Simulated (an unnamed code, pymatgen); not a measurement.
# From a powder pattern to the unit cell

The list is the powder pattern of one crystalline phase, taken with neutrons of λ = 2.41 Å. It contains Tl, Fe and O.

The pattern is calculated, not measured: kinematic powder neutron diffraction, constant wavelength, bound coherent scattering lengths of natural elements, Lorentz factor 1/(sin² θ cos θ), nuclear scattering alone (pymatgen; isotropic B of 0.95 Å² (Tl), 1.69 Å² (Fe) and 1.87 Å² (O)). Listed are lines of intensity 2 or more between 10° and 120°.

```csv
2θ (°),I
47.052,15.1
51.161,100.0
72.033,3.5
72.896,54.1
73.561,12.3
76.965,87.7
95.343,17.3
95.983,35.1
98.471,76.5
99.761,2.4
105.943,13.3
117.774,4.0
119.436,31.9
```

**Task.** Index the lines, give the cell and say what the absences tell of the space group.

The lines index on tetragonal axes, where 1/d² = (h² + k²)/a² + l²/c². Least squares over the listed lines gives 1/a² = 0.066670 and 1/c² = 0.006858 Å⁻².

```
 2θ (°)  1/d² obs  hkl  1/d² calc
 47.052   0.10973  004    0.10973
 51.161   0.12840  103    0.12839
 72.033   0.23813  105    0.23813
 72.896   0.24307  114    0.24307
 73.561   0.24690  006    0.24690
 76.965   0.26668  200    0.26668
 95.343   0.37641  204    0.37641
 95.983   0.38024  116    0.38024
 98.471   0.39507  213    0.39507
 99.761   0.40273  107    0.40273
105.943   0.43893  008    0.43893
117.774   0.50481  215    0.50481
119.436   0.51358  206    0.51358
```

Cell: a = 3.8729 Å, c = 12.0751 Å; volume 181.1 Å³.

All indices obey h+k+l=2n, so the lattice is body-centred (I). The space group sets no further condition on zones or rows. Absences alone leave I4, I-4, I4/m, I422, I4mm, I-4m2, I-42m and I4/mmm; intensities must choose among them.

The lines alone don't give the cell's content. In the model, 2 formula units of Tl2FeO4 fill the cell, 12.9 Å³ a site, density 9.69 g/cm³.

The structure behind the pattern is Tl₂FeO₄ in I4/mmm (no. 139):

| site | atom | x | y | z |
| --- | --- | --- | --- | --- |
| 4e | Tl | 0 | 0 | 0.3455 |
| 2a | Fe | 0 | 0 | 0 |
| 4c | O | 1/2 | 0 | 0 |
| 4d | O | 1/2 | 0 | 1/4 |

A made-up structure: cell and coordinates come from a PBEsol relaxation of a made-up starting structure.

Wall times of the underlying runs (Tl2FeO4), all on 4 threads of AMD EPYC 7B13 (Zen 3), shared host:

| program | run | level | atoms | k-mesh | cutoff | wall time |
| --- | --- | --- | --- | --- | --- | --- |
| pymatgen | neutron powder pattern | – | – | – | – | 1.6 s |
| unnamed code | cell relaxation | PBEsol, spin-polarised | 7 | 9×9×9 | 420 eV | 53 s |

[Logs are printed without paths, hosts, clocks, repeated set-up lines and the standing remarks that a program may print on its own settings, such as how far it seeks lower states.]

[A formula made up here can match a known compound.]
